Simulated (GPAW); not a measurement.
# ethene-1,2-dithiol between two Ir chains: current against bias, fitted and tested on a withheld row

System: ethene-1,2-dithiol between two Ir chains, 14 Ir, 2 S, 2 H and 2 C in the cell. Cell as run: a = 9.490, b = 9.000, c = 38.258 Å, angles 90.0, 90.0, 90.0°, 20 atoms. From the study “Ballistic transport through ethene-1,2-dithiol between two Ir chains, cheap and dear”.

Method: GPAW LCAO, PAW setups; Landauer transmission from Green's functions with principal layers (ASE), zero bias; GPAW LCAO, PAW setups; Landauer transmission from Green's functions with principal layers (ASE), zero bias (GPAW 26.7.0). Settings shared by all rows: DZP basis, PBE, grid spacing 0.2 Å, smearing width 0.1 eV, energies (-2, 2, 0.05) eV, broadening 0.0001 eV, 1×1×2 SCF mesh, 10 k-points along the leads, period 11.5 Å, temperature 200 K. The geometry was built from estimated bond lengths and not relaxed, so the numbers describe this model structure. The run had no spin polarisation, so a magnetic state, which chains and small molecules with open shells often have, wasn't tested. Spin-orbit coupling is left out, which matters for the heavy atoms here. Semilocal functionals put molecular levels too near the Fermi level, so such conductances usually come out too high, and chain electrodes have a sharper density of states than real ones. The currents use the zero-bias T(E) throughout, which holds only while the bias is small against the distance to the nearest feature.

Current through one cell, from the zero-bias transmission. not self-consistent under bias; the bias window is split evenly.

Results; the value marked ? is withheld:

```csv
bias (V),current (μA)
0.1,8.6
0.2,17.3
0.5,?
1,80.9
1.5,112.9
2,140.6
```

Q: Fit the rows given and predict the current at bias = 0.5 V.

**Law.** With a transmission fixed at zero bias and a window split evenly, the current is odd in the bias: the first term is the conductance and the next ones follow the change of the transmission across the window. In symbols, I = c1 V + c3 V³ + c5 V⁵, with current in μA.

**Fit.** Least squares on 5 rows gives c1 = 86.646, c3 = -6.3042 and c5 = 0.55443.

```csv
bias (V),computed,fit,computed − fit
0.1,8.6,8.66,-0.06
0.2,17.3,17.28,0.02
1,80.9,80.90,0.00
1.5,112.9,112.90,0.00
2,140.6,140.60,0.00
```

In this fit the linear term is a conductance of 1.12 G₀ (G₀ = 77.48 μS).

**Prediction.** At bias = 0.5 V the law predicts 42.55 μA. The computed value is 43.3 μA, 0.75 above the prediction (1.8 % of it). The row lies between fitted rows, so this is an interpolation. The miss is 27 times the rms residual of the fit, 0.03.

The run (GPAW, transmission, PBE, LCAO, HIr7CS, 20 atoms, k-mesh 1×1×2, basis dzp, transverse mesh 1×1) took 2.7 min on 1 thread of Arm Neoverse V2, shared host.

[Logs are printed without paths, hosts, clocks, repeated set-up lines and the standing remarks that a program may print on its own settings, such as how far it seeks lower states.]

[Hosts, paths, dates, database ids (printed as entryN), source tags and the programs' standing remarks are cut or masked in the printed files.]
